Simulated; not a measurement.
## Li on Nb(110), shortbridge start, 2x2 cell: work function, bands and core levels

What would XPS and UPS show for Li on Nb(110), shortbridge start, 2x2 cell?

Program: an electronic-structure code. Level of theory: DFT, PBE, plane-wave PAW, default files, scalar-relativistic. Results are calculated unless marked as measured.

**1. Starting point**

The cell holds 4 atoms: 4 Nb. Cell: a = 3.310 Å, b = 2.867 Å, c = 22.022 Å, α = 90.0°, β = 90.0°, γ = 54.7°. It derives from Nb. Vacuum lies along c.

**2. The clean face**

The clean face is the reference for what the added atoms change.

The input, input.yaml:

```yaml
crystal:
  lattice:
    - [3.31, 0.0, 0.0]
    - [1.655, 2.3405234457, 0.0]
    - [0.0, 0.0, 22.0215703372]
  atoms:
    - { symbol: Nb, position: [0.0, 0.0, 0.659424833] }
    - { symbol: Nb, position: [0.5, 0.0, 0.553141611] }
    - { symbol: Nb, position: [0.0, 0.0, 0.446858389] }
    - { symbol: Nb, position: [0.5, 0.0, 0.340575167] }
kpoints:
  mp_grid: { grid: [16, 16, 1] }
scf:
  occupations: { method: fermi_dirac, width: 0.05 }
  n_extra_bands: 12
hamiltonian:
  xc: pbe
  pseudopotentials: { kind: paw }
output:
  forces: true
  write_potential: true
  volumetric_format: []
  dos:
    projected: true
    de: 0.05
    e_range: [-30, 12]
    method: { smearing: { sigma: 0.1, scheme: gaussian } }
efield:
  axis: 3
  dipole_correction: true
relax:
  f_tol: 0.03
  max_steps: 50
  constraints: [{ sites: [2, 3] }]
```

Command:

```bash
> dft run input.yaml --threads 8 --pin off --max-ram 20480MiB --backend cpu --events-out ev --progress --plain --runs-dir out
```

Numbers of over 12 decimals in the logs are rounded to 6 here.

The program printed:

```text
scf.n_extra_bands = 12 over 26 filled bands (N_el = 52.0): the run solves 38 bands
Engine: dft, aarch64-unknown-linux-gnu
Pseudopotentials: kind: paw
Pseudopotential: Nb, paw, valence charge 13, recommended cutoff 420 eV (normal), Nb.paw
Functional definition: PBE
  parameter kappa = 0.804
  parameter beta = 0.066725
  exchange = pbe_x(kappa = kappa, mu = beta*pi^2/3)
  correlation = pbe_c(beta = beta)
Crystal: 4 atoms, lattice volume = 170.604 Å³
Basis set: ecut = 420 eV, 3347 PW (Γ), exchange–correlation on 48×40×300 points (8 copies of the dense FFT grid, shifted against one another)
Bands: 38, of which v1, the nominal top of the filled ones, is band 26 counted from 1 (25 counted from 0)
Symmetry: 4 space group operations
k-points: 73 of 256
Non-local potential: Nb, projectors of the file, l = 0: 3, l = 1: 2, l = 2: 2, l = 3: 1
PAW form: soft (Blöchl's): semilocal exchange-correlation on the pseudo side does not see the compensation charge
PAW one-centre angular grid: Nb, 590 points (default); XC on 64 Gauss nodes
Initial density: superposition of atomic densities (neutral atoms: chi_scale 0, normalization atom), corrected by the library's trained network
Initial wavefunctions: pseudopotential atomic-orbital guess
Functional: x = pbe(κ = 0.804, μ = 0.219515), c = pbe(β = 0.066725)
SCF iter   1: F=—  HF=-18207.215434 eV  |F-HF|=—  |Δ(HF+E_count)|=         —  Δρ=1.05e-2  dr2=3.48e0  ethr=1.77e-3  p=0.000 e·Å  D=1.42e-13 V/Å  ΔV_dip=-0.00 eV  dr2_dipole=2.90e-6  V_vac-E_F(+/−)=4.88/4.88 eV  ⟨swp⟩=7.4  Hψ=11995  notcnv=0  defer=36
efield: sawtooth ramp at fractional position 0.9500 (placed from the atoms, in the widest stretch of the axis that holds none; the zero of the levels goes with the place), width 0.1000; the density the first Hamiltonian is built on has a dipole p = 0.000 e·Å; the dipole correction subtracts the counter field D = 1.42e-13 V/Å, which shifts the + side's vacuum level by -0.00 eV against the − side's; the planar-averaged density in the ramp window peaks in size at 2.9e-5 e/Å³
preconditioner: auto → LDOS  [metal: Δε(μ)=0.003 eV  Ē_g=4.469 eV  σ=0.050 eV  W_gap=0.01  n_scr=14 (ndim 8)  ℏωp=12.7 eV  f_vac=0.492  D(μ)=4.91/eV (n_scr^D=16)  β→1.0]
SCF iter   2: F=—  HF=-18207.107963 eV  |F-HF|=—  |Δ(HF+E_count)|=   1.07e-1  Δρ=3.13e-3  dr2=1.68e-1  ethr=1.77e-3  p=-0.000 e·Å  D=-4.61e-7 V/Å  ΔV_dip=0.00 eV  dr2_dipole=1.10e-6  V_vac-E_F(+/−)=4.48/4.48 eV  ⟨swp⟩=1.9  Hψ=3644  notcnv=0  defer=169
SCF iter   3: F=—  HF=-18207.104220 eV  |F-HF|=—  |Δ(HF+E_count)|=   3.74e-3  Δρ=7.89e-4  dr2=1.03e-2  ethr=3.22e-4  p=-0.000 e·Å  D=-2.34e-6 V/Å  ΔV_dip=0.00 eV  dr2_dipole=1.99e-7  V_vac-E_F(+/−)=4.55/4.55 eV  ⟨swp⟩=2.0  Hψ=3087  notcnv=0  defer=239
SCF iter   4: F=—  HF=-18207.103559 eV  |F-HF|=—  |Δ(HF+E_count)|=   6.61e-4  Δρ=1.85e-4  dr2=1.20e-4  ethr=1.97e-5  p=0.000 e·Å  D=6.84e-7 V/Å  ΔV_dip=-0.00 eV  dr2_dipole=2.99e-9  V_vac-E_F(+/−)=4.53/4.53 eV  ⟨swp⟩=2.0  Hψ=3257  notcnv=0  defer=240
iter 5 did not close the SCF: its close was put off for the readings that it lacked (scf_convergence_deferred on its scf_iter line)
SCF iter   5: F=-18207.103558 eV  HF=-18207.103557 eV  |F-HF|=1.06e-6  |Δ(HF+E_count)|=   2.18e-6  Δρ=3.83e-5  dr2=4.32e-6  ethr=2.30e-7  p=0.000 e·Å  D=3.85e-7 V/Å  ΔV_dip=-0.00 eV  dr2_dipole=1.67e-10  V_vac-E_F(+/−)=4.53/4.53 eV  ⟨swp⟩=2.0  Hψ=3462  notcnv=0  defer=238
SCF iter   6: F=-18207.103560 eV  HF=-18207.103561 eV  |F-HF|=5.83e-7  |Δ(HF+E_count)|=   3.66e-6  Δρ=1.23e-5  dr2=1.02e-6  ethr=8.30e-9  p=0.000 e·Å  D=2.96e-7 V/Å  ΔV_dip=-0.00 eV  dr2_dipole=1.65e-12  V_vac-E_F(+/−)=4.53/4.53 eV  ⟨swp⟩=13.7  Hψ=23623  notcnv=0
SCF 1 converged in 6 iterations: F = -18207.103560 eV  dr2 = 1.02e-6
  greatest PAW one-centre occupation: 0.998 electrons in one spin orbital (limit 2), on the Nb atom at site 1 (counted from 0), in its partial waves of l = 0
relax step   1: F+E_penalty+E_count = -18207.10356019 eV  Δ(F+E_penalty+E_count) = +0.000e0 eV  max|allowed force component| = 4.081e-1 eV/Å  Δτ_max = 0.0000 Å  (6 SCF iters, dr2 threshold 2.25e-5 eV, accepted)
Initial density: handed on by an earlier stage of this run
Initial wavefunctions: those handed on with the density
iter 1 solved again at ethr=1.91e-3 eV; its pass at ethr=3.10e-3 eV (dr2=9.96e-1 eV) is discarded
SCF iter   1: F=—  HF=-18207.172202 eV  |F-HF|=—  |Δ(HF+E_count)|=         —  Δρ=1.13e-2  dr2=9.46e-1  ethr=1.91e-3  p=0.000 e·Å  D=2.65e-7 V/Å  ΔV_dip=-0.00 eV  dr2_dipole=9.20e-3  V_vac-E_F(+/−)=4.57/4.57 eV  ⟨swp⟩=1.0  Hψ=10262  notcnv=0  defer=191
efield: sawtooth ramp at fractional position 0.9500 (handed on by an earlier solve), width 0.1000; the density the first Hamiltonian is built on has a dipole p = 0.000 e·Å; the dipole correction subtracts the counter field D = 2.65e-7 V/Å, which shifts the + side's vacuum level by -0.00 eV against the − side's; the planar-averaged density in the ramp window peaks in size at 8.9e-6 e/Å³
preconditioner: auto → LDOS  [metal: Δε(μ)=0.016 eV  Ē_g=4.562 eV  σ=0.050 eV  W_gap=0.08  n_scr=14 (ndim 8)  ℏωp=12.7 eV  f_vac=0.498  D(μ)=4.79/eV (n_scr^D=14)  β→1.0]
SCF iter   2: F=—  HF=-18207.121776 eV  |F-HF|=—  |Δ(HF+E_count)|=   5.04e-2  Δρ=5.05e-3  dr2=1.87e-1  ethr=1.82e-3  p=0.012 e·Å  D=1.24e-2 V/Å  ΔV_dip=-0.27 eV  dr2_dipole=1.62e-3  V_vac-E_F(+/−)=4.26/4.53 eV  ⟨swp⟩=2.2  Hψ=3834  notcnv=0  defer=194
SCF iter   3: F=—  HF=-18207.107786 eV  |F-HF|=—  |Δ(HF+E_count)|=   1.40e-2  Δρ=1.83e-3  dr2=2.53e-2  ethr=3.59e-4  p=0.005 e·Å  D=4.81e-3 V/Å  ΔV_dip=-0.11 eV  dr2_dipole=1.66e-3  V_vac-E_F(+/−)=4.44/4.55 eV  ⟨swp⟩=2.8  Hψ=4238  notcnv=0  defer=235
SCF iter   4: F=—  HF=-18207.104443 eV  |F-HF|=—  |Δ(HF+E_count)|=   3.34e-3  Δρ=3.85e-4  dr2=5.27e-4  ethr=4.86e-5  p=0.005 e·Å  D=5.75e-3 V/Å  ΔV_dip=-0.13 eV  dr2_dipole=1.27e-5  V_vac-E_F(+/−)=4.42/4.54 eV  ⟨swp⟩=2.4  Hψ=4315  notcnv=0  defer=248
SCF iter   5: F=—  HF=-18207.104356 eV  |F-HF|=—  |Δ(HF+E_count)|=   8.69e-5  Δρ=1.10e-4  dr2=3.97e-5  ethr=1.01e-6  p=0.005 e·Å  D=5.71e-3 V/Å  ΔV_dip=-0.13 eV  dr2_dipole=2.86e-6  V_vac-E_F(+/−)=4.42/4.54 eV  ⟨swp⟩=2.5  Hψ=3863  notcnv=0  defer=249
SCF iter   6: F=-18207.104366 eV  HF=-18207.104372 eV  |F-HF|=5.31e-6  |Δ(HF+E_count)|=   1.54e-5  Δρ=3.19e-5  dr2=6.20e-6  ethr=2.00e-8  p=0.005 e·Å  D=5.53e-3 V/Å  ΔV_dip=-0.12 eV  dr2_dipole=2.10e-6  V_vac-E_F(+/−)=4.42/4.54 eV  ⟨swp⟩=17.6  Hψ=24612  notcnv=0
SCF 2 converged in 6 iterations: F = -18207.104366 eV  dr2 = 6.20e-6
  Residual-converged pass: ⟨swp⟩=1.0  Hψ=3066  notcnv=0  max |occ|·‖R‖ = 7.0e-9 eV (tolerance 1.0e-8 eV)  dr2=6.20e-6  dr2_onsite=3.37e-8  max |Δocc| = 2.6e-10
relax step   2: F+E_penalty+E_count = -18207.10436626 eV  Δ(F+E_penalty+E_count) = -8.061e-4 eV  max|allowed force component| = 5.159e-1 eV/Å  Δτ_max = 0.1926 Å  (6 SCF iters, dr2 threshold 1.04e-5 eV, accepted)
iter 1 solved again at ethr=4.84e-4 eV; its pass at ethr=3.10e-3 eV (dr2=2.52e-1 eV) is discarded
SCF iter   1: F=—  HF=-18207.143814 eV  |F-HF|=—  |Δ(HF+E_count)|=         —  Δρ=5.45e-3  dr2=2.55e-1  ethr=4.84e-4  p=0.005 e·Å  D=5.53e-3 V/Å  ΔV_dip=-0.12 eV  dr2_dipole=3.56e-3  V_vac-E_F(+/−)=4.40/4.52 eV  ⟨swp⟩=1.5  Hψ=9172  notcnv=0  defer=232
efield: sawtooth ramp at fractional position 0.9500 (handed on by an earlier solve), width 0.1000; the density the first Hamiltonian is built on has a dipole p = 0.005 e·Å; the dipole correction subtracts the counter field D = 5.53e-3 V/Å, which shifts the + side's vacuum level by -0.12 eV against the − side's; the planar-averaged density in the ramp window peaks in size at 6.3e-6 e/Å³
preconditioner: auto → LDOS  [metal: Δε(μ)=0.012 eV  Ē_g=4.486 eV  σ=0.050 eV  W_gap=0.06  n_scr=14 (ndim 8)  ℏωp=12.7 eV  f_vac=0.494  D(μ)=5.45/eV (n_scr^D=36)  β→1.0]
SCF iter   2: F=—  HF=-18207.130361 eV  |F-HF|=—  |Δ(HF+E_count)|=   1.35e-2  Δρ=1.94e-3  dr2=1.78e-2  ethr=4.84e-4  p=-0.000 e·Å  D=-1.48e-4 V/Å  ΔV_dip=0.00 eV  dr2_dipole=6.94e-6  V_vac-E_F(+/−)=4.55/4.55 eV  ⟨swp⟩=2.2  Hψ=3440  notcnv=0  defer=232
SCF iter   3: F=—  HF=-18207.129132 eV  |F-HF|=—  |Δ(HF+E_count)|=   1.23e-3  Δρ=9.44e-4  dr2=7.11e-3  ethr=3.42e-5  p=0.003 e·Å  D=3.26e-3 V/Å  ΔV_dip=-0.07 eV  dr2_dipole=8.46e-4  V_vac-E_F(+/−)=4.46/4.54 eV  ⟨swp⟩=3.3  Hψ=5442  notcnv=0  defer=234
SCF iter   4: F=—  HF=-18207.128123 eV  |F-HF|=—  |Δ(HF+E_count)|=   1.01e-3  Δρ=2.94e-4  dr2=6.74e-4  ethr=1.37e-5  p=0.003 e·Å  D=2.72e-3 V/Å  ΔV_dip=-0.06 eV  dr2_dipole=9.12e-5  V_vac-E_F(+/−)=4.48/4.54 eV  ⟨swp⟩=1.9  Hψ=3340  notcnv=0  defer=235
SCF iter   5: F=—  HF=-18207.128085 eV  |F-HF|=—  |Δ(HF+E_count)|=   3.77e-5  Δρ=5.31e-5  dr2=2.83e-5  ethr=1.30e-6  p=0.002 e·Å  D=2.55e-3 V/Å  ΔV_dip=-0.06 eV  dr2_dipole=5.80e-6  V_vac-E_F(+/−)=4.48/4.54 eV  ⟨swp⟩=2.1  Hψ=3300  notcnv=0  defer=235
SCF iter   6: F=-18207.128085 eV  HF=-18207.128086 eV  |F-HF|=8.02e-7  |Δ(HF+E_count)|=   5.49e-7  Δρ=1.38e-5  dr2=1.02e-6  ethr=3.20e-8  p=0.002 e·Å  D=2.60e-3 V/Å  ΔV_dip=-0.06 eV  dr2_dipole=3.11e-7  V_vac-E_F(+/−)=4.48/4.54 eV  ⟨swp⟩=16.8  Hψ=23319  notcnv=0
SCF 3 converged in 6 iterations: F = -18207.128085 eV  dr2 = 1.02e-6
relax step   3: F+E_penalty+E_count = -18207.12808502 eV  Δ(F+E_penalty+E_count) = -2.372e-2 eV  max|allowed force component| = 1.889e-2 eV/Å  Δτ_max = 0.0912 Å  (6 SCF iters, dr2 threshold 1.66e-5 eV, accepted)
iter 1 solved again at ethr=1.95e-9 eV; its pass at ethr=3.10e-3 eV (dr2=1.01e-6 eV) is discarded
SCF iter   1: F=—  HF=-18207.128060 eV  |F-HF|=—  |Δ(HF+E_count)|=         —  Δρ=1.38e-5  dr2=1.01e-6  ethr=1.95e-9  p=0.002 e·Å  D=2.60e-3 V/Å  ΔV_dip=-0.06 eV  dr2_dipole=3.09e-7  V_vac-E_F(+/−)=4.48/4.54 eV  ⟨swp⟩=1.0  Hψ=7300  notcnv=0
efield: sawtooth ramp at fractional position 0.9500 (handed on by an earlier solve), width 0.1000; the density the first Hamiltonian is built on has a dipole p = 0.002 e·Å; the dipole correction subtracts the counter field D = 2.60e-3 V/Å, which shifts the + side's vacuum level by -0.06 eV against the − side's; the planar-averaged density in the ramp window peaks in size at 6.4e-6 e/Å³
preconditioner: auto → LDOS  [metal: Δε(μ)=0.029 eV  Ē_g=4.486 eV  σ=0.050 eV  W_gap=0.14  n_scr=14 (ndim 8)  ℏωp=12.7 eV  f_vac=0.494  D(μ)=5.21/eV (n_scr^D=28)  β→1.0]
SCF iter   2: F=—  HF=-18207.128086 eV  |F-HF|=—  |Δ(HF+E_count)|=   2.62e-5  Δρ=9.91e-6  dr2=6.47e-7  ethr=1.95e-9  p=0.002 e·Å  D=2.60e-3 V/Å  ΔV_dip=-0.06 eV  dr2_dipole=8.65e-8  V_vac-E_F(+/−)=4.48/4.54 eV  ⟨swp⟩=2.3  Hψ=4094  notcnv=0
SCF iter   3: F=-18207.128086 eV  HF=-18207.128086 eV  |F-HF|=5.06e-8  |Δ(HF+E_count)|=   3.89e-8  Δρ=2.74e-6  dr2=5.69e-8  ethr=1.92e-10  p=0.002 e·Å  D=2.62e-3 V/Å  ΔV_dip=-0.06 eV  dr2_dipole=2.22e-8  V_vac-E_F(+/−)=4.48/4.54 eV  ⟨swp⟩=9.7  Hψ=19853  notcnv=0
SCF 4 converged in 3 iterations: F = -18207.128086 eV  dr2 = 5.69e-8
relax step   4: F+E_penalty+E_count = -18207.12808600 eV  Δ(F+E_penalty+E_count) = -9.782e-7 eV  max|allowed force component| = 1.875e-2 eV/Å  Δτ_max = 0.0000 Å  (3 SCF iters, accepted)
NSCF: frozen V_eff on 73 k-points
the band table was solved once a step of the walk had ended and its energy, with any forces and stress, was formed, with the checks that follow a solve (14229 applications of the Hamiltonian). They found nothing against the state; the energy, forces and stress were not computed again (output.eigenvalues in the input reference)
WARN: The output density's exchange-correlation potential varies sharply where the density is thin. Do not read a vacuum level from v_tot or v_xc, or from such a field of the output density. On a cell that repeats whose density bears no net charge and no dipole along the vacuum's axis use v_es (v_loc + v_h of the components); under efield.dipole_correction with no amplitude use v_es + v_field, which holds any externa [...]
SCF converged after 3 iterations
Free energy (F): -18207.128086 eV
Harris-Foulkes:  -18207.128086 eV  (|F-HF|=5.06e-8)
Internal energy: -18207.084410 eV  (E = F + TS)
E sigma→0 (E₀):  -18207.106248 eV
Entropy (-TS):   -0.043676 eV (-10.919 meV/atom)
Fermi energy:    5.103069 eV
Dipole field:    D = 0.002408 V/Å  (p = 0.002270 e·Å, saw-weighted, corrected)
Work function:   Φ+ = 4.4815 eV   Φ− = 4.5345 eV
Levels:          The Fermi level and band energies are counted from a zero that moves with the ramp; work functions are not
--- Per-component energies (eV) ---
  E_band       = -934.143978
  E_kinetic    = 1574.491829
  E_local      = -42885.475369  (includes V_loc(G=0)·N_el)
  E_nonlocal   = 481.648018
  E_hartree    = 20586.978629
  E_xc         = -699.150896
  E_vxc        = -847.723706  (∫ρ·V_xc dr)
  E_paw        = -12293.976255  (= ΣΔE_a)
  E_vpaw       = -431.038016  (= ΣTr[D̂ρ^β])
  E_aug_tail   = 0.000026  (compensation charges beyond the density's cutoff)
  E_efield     = 0.000003  (sawtooth field / dipole correction)
  E_vefield    = 0.002798  (∫n·V_field dr)
  E_ewald      = 15028.399606
  E_smearing   = -0.043676  (= −TS)
  E_closure    = 0.000000  (closes the sum)
  Σ components = -18207.128086   (vs F -18207.128086, Δ=0.00e0)
--- Forces (eV/Å), atoms counted from 1 ---
  atom   1  Nb     0.00000000     0.00000000     0.01341343
  atom   2  Nb     0.00000000    -0.00000000    -0.01874588
  atom   3  Nb     0.00000000    -0.00000000    -0.44294197
  atom   4  Nb     0.00000000     0.00000000     0.44835748
  max |Σ_I F_I| component: 8.30e-5 eV/Å
--- Band table (eV; the first three rows and the last of 73) ---
  k-point 0: bands = [... 22 lower, 4.5642, 4.6255, 4.7963, 5.1996, 5.3026, 5.6885, 5.7676, 6.8096, ... 8 higher]
  k-point 1: bands = [... 22 lower, 4.6241, 4.7066, 4.8528, 5.2880, 5.3458, 5.5984, 5.6077, 6.3471, ... 8 higher]
  k-point 2: bands = [... 22 lower, 4.5666, 4.9256, 5.0520, 5.1626, 5.2192, 5.4645, 5.5752, 5.7569, ... 8 higher]
  k-point 72: bands = [... 22 lower, 3.9948, 4.4507, 4.5160, 4.5972, 5.1601, 5.1754, 5.3398, 6.8803, ... 8 higher]
--- Relaxed structure (4 steps of the walk, 4 accepted, 0 SCFs on fresh bases) ---
  F+E_penalty+E_count = -18207.12808600 eV   max|allowed force component| = 1.875e-2 eV/Å
  atoms:
    - { symbol: Nb, position: [1.2027483061053307e-18, -2.4054966122106615e-18, 0.654819] }
    - { symbol: Nb, position: [0.5, 2.8929792253028433e-19, 0.553696] }
    - { symbol: Nb, position: [0.0, 0.0, 0.446858389] }
    - { symbol: Nb, position: [0.5, 0.0, 0.340575167] }
```

The job ended after 18 s (8 threads of Arm Neoverse V1, shared host; peak memory 0.87 GiB; 2.3 min of CPU time).

The steps of the relaxation:

```tsv
step	energy less that of the first step (eV)	largest force component (eV/Å)
1	0.0000	0.4081
2	-0.0008	0.5159
3	-0.0245	0.0189
4	-0.0245	0.0187
```

The run keeps the 4 symmetry operations that it works with, so distortions that break them were not tested.

The atoms that moved most (Å):

```tsv
atom	dx	dy	dz	length
Nb1	0.000	0.000	-0.101	0.101
Nb2	0.000	0.000	0.012	0.012
```

Final coordinates:

```cif
data_structure
_symmetry_space_group_name_H-M 'P 1'
_symmetry_Int_Tables_number 1
_cell_length_a 3.3100
_cell_length_b 2.8665
_cell_length_c 22.0216
_cell_angle_alpha 90.000
_cell_angle_beta 90.000
_cell_angle_gamma 54.736
_cell_volume 170.60
loop_
_atom_site_label
_atom_site_type_symbol
_atom_site_fract_x
_atom_site_fract_y
_atom_site_fract_z
_atom_site_occupancy
Nb1 Nb 0.00000 0.00000 0.65482 1
Nb2 Nb 0.50000 0.00000 0.55370 1
Nb3 Nb 0.00000 0.00000 0.44686 1
Nb4 Nb 0.50000 0.00000 0.34058 1
```

Numbers from this step:

```yaml
free_energy: -18207.1281 eV
energy_at_zero_smearing: -18207.1062 eV
smearing_term_ts: 0.04368 eV
fermi_energy: 5.103 eV
symmetry_operations: 4
zero_of_energy: Fermi level
share_of_occupied_states_in_no_projected_shell: 0.0074 of the occupied states in the window
dos_at_the_fermi_level: 5.204 states/eV/cell
work_function_upper_face: 4.479 eV
work_function_lower_face: 4.537 eV
```

The DOS has structure finer than the step of the table below, so its rows give means over 1 eV, whole bins alone (the curve runs from -30.0 to 3.02 eV). Peaks (eV: height): total -2.7: 6.11, -1.5: 8.36, -0.5: 7.30, 1.7: 4.70; Nb 4d -2.4: 5.05, -1.5: 8.11, -0.5: 6.23, 1.7: 4.15; Nb 5s -3.4: 1.41, -2.7: 1.05, -0.5: 0.848, 0.1: 0.748; Nb 5p* 0.2: 0.340, 0.8: 0.302, 1.2: 0.310, 1.5: 0.378.

* holds the states left over by the projection beside any projected weight of its own. DOS against E, zero at the Fermi level; means over each step; values in states/eV/cell:

```tsv
E (eV)	total	Nb 4d	Nb 5s	Nb 5p*	Nb 4p
-7	0	0	0	0	0
-6	0.0131	6.6e-5	0.0129	1.7e-4	0
-5	0.269	0.00689	0.256	0.00671	0
-4	0.812	0.217	0.571	0.0245	0
-3	4.56	3.47	1.00	0.0830	0
-2	4.50	4.10	0.310	0.0877	0
-1	6.63	6.15	0.333	0.142	0
0	5.50	4.67	0.596	0.238	0
1	3.29	2.71	0.322	0.258	0
2	4.69	4.22	0.233	0.230	0
```

Simulated valence spectra by photon energy, shown to 13 eV, since a deeper line would dwarf them at some energies; the 100 % can be that line's tail at the edge; this run's widths, added to any smearing of the DOS itself: Gaussian 0.35 eV, Lorentzian 0.2 eV plus 0.08 an eV of depth. Table of intensity by binding energy, zero at the Fermi level; values in % of the maximum within 13 eV:

```tsv
binding energy (eV)	21.2 eV	150 eV	1486.7 eV	5950 eV	9251.7 eV
-1.0	3.11	3.27	3.37	4.02	4.12
-0.5	7.21	7.50	7.58	8.48	8.55
0.0	46.9	48.5	48.4	52.0	52.0
0.5	90.8	94.1	93.4	99.6	99.4
1.0	92.6	93.7	93.3	86.6	76.6
1.5	94.1	94.3	93.9	82.3	68.7
2.0	62.1	63.5	63.4	64.5	62.0
2.5	66.9	70.5	70.4	85.5	93.5
3.0	51.0	56.0	55.7	81.0	97.5
3.5	27.7	32.6	32.5	60.6	80.2
4.0	8.88	12.4	12.6	34.4	50.1
4.5	3.93	6.42	6.65	22.6	34.1
5.0	2.23	3.86	4.10	14.7	22.3
5.5	1.46	2.43	2.65	8.98	13.3
6.0	1.05	1.48	1.69	4.52	6.23
6.5	0.796	1.06	1.27	3.03	3.91
7.0	0.630	0.836	1.05	2.44	3.04
7.5	0.512	0.691	0.917	2.14	2.60
8.0	0.426	0.589	0.826	1.97	2.35
8.5	0.360	0.515	0.764	1.87	2.20
9.0	0.309	0.460	0.721	1.81	2.12
9.5	0.268	0.418	0.692	1.79	2.08
10.0	0.234	0.386	0.674	1.79	2.07
10.5	0.207	0.361	0.664	1.81	2.09
11.0	0.184	0.343	0.662	1.85	2.12
11.5	-	0.328	0.665	1.90	2.17
12.0	-	0.318	0.674	1.96	2.24
12.5	-	0.312	0.688	2.04	2.32
```

The planar mean, electrostatic potential oscillates, so the rows of the table below give means over windows of 1 Å about each position, cut where the curve ends. Its maxima inside the range that stand out by 2 % of the span (Å: eV): 8.7: -0.996, 11.0: -0.981, 13.4: -2.06. Its minima: 7.5: -21.7, 9.8: -21.5, 12.2: -21.5, 14.4: -21.7.

From the Fermi level. The planar mean, electrostatic potential by z; means over each step:

```tsv
z (Å)	planar mean, electrostatic potential (eV)
0	4.51
1	4.53
2	4.54
3	4.53
4	4.51
5	4.26
6	2.00
7	-12.7
8	-12.5
9	-6.14
10	-17.5
11	-3.47
12	-17.2
13	-7.12
14	-14.1
15	-11.1
16	2.36
17	4.25
18	4.46
19	4.48
20	4.48
21	4.48
```

Recipe: projected DOS times atomic cross section and asymmetry factor (linear light, 0° from the polarisation), occupied states only, Fermi edge at 300 K, a Lorentzian width of 0.2 eV growing by 0.08 eV per eV of binding energy, and a resolution of 0.35 eV. Each atom is damped by exp[−depth/(λ cos θ)], θ = 30° from the normal, λ from the universal curve. Curves are cut 10 eV under the photon energy, above any shell that the free atom's threshold puts out of reach, or at the lower edge of the window: 11.2 eV at 21.2 eV, 30 eV at 150 eV, 30 eV at 1486.7 eV, 30 eV at 5950 eV and 30 eV at 9251.7 eV. Matrix elements of the solid and inelastic losses aren't modelled, nor non-dipole terms, which matter above 3 keV.

How the area divides among the shells (%):

```tsv
shell	21.2 eV	150 eV	1486.7 eV	5950 eV	9251.7 eV
Nb 5s	0.2	5.3	3.9	13.6	20.2
Nb 4p	0.0	16.8	40.2	65.5	66.4
Nb 4d	99.8	77.8	55.7	20.6	13.1
```

The window's lower edge cuts through Nb 4p, so the shares at energies that reach it are artefacts of the cut.

Cross sections used, in Mb an electron:

```tsv
shell	21.2 eV	150 eV	1486.7 eV	5950 eV	9251.7 eV
Nb 5s	0.024	0.0080	2.0e-4	1.3e-5	5.1e-6
Nb 4p	-	0.057	0.0026	9.4e-5	2.7e-5
Nb 4d	5.1	0.044	6.5e-4	5.9e-6	1.1e-6
```

At the Fermi level the DOS is 5.20 states/eV a cell, and on the broadened curves Nb 4d holds 85 % of the total there.

(Part 1 of 4 ends here.)

[Logs are printed without paths, hosts, clocks, repeated set-up lines and the standing remarks that a program may print on its own settings, such as how far it seeks lower states.]

[Hosts, paths, dates, database ids (printed as entryN), source tags and the programs' standing remarks are cut or masked in the printed files.]

[Maps of the electrostatic potential energy from the program leave out the sawtooth potential of an applied field or a dipole correction, so their vacuum need not be flat; work functions include it.]
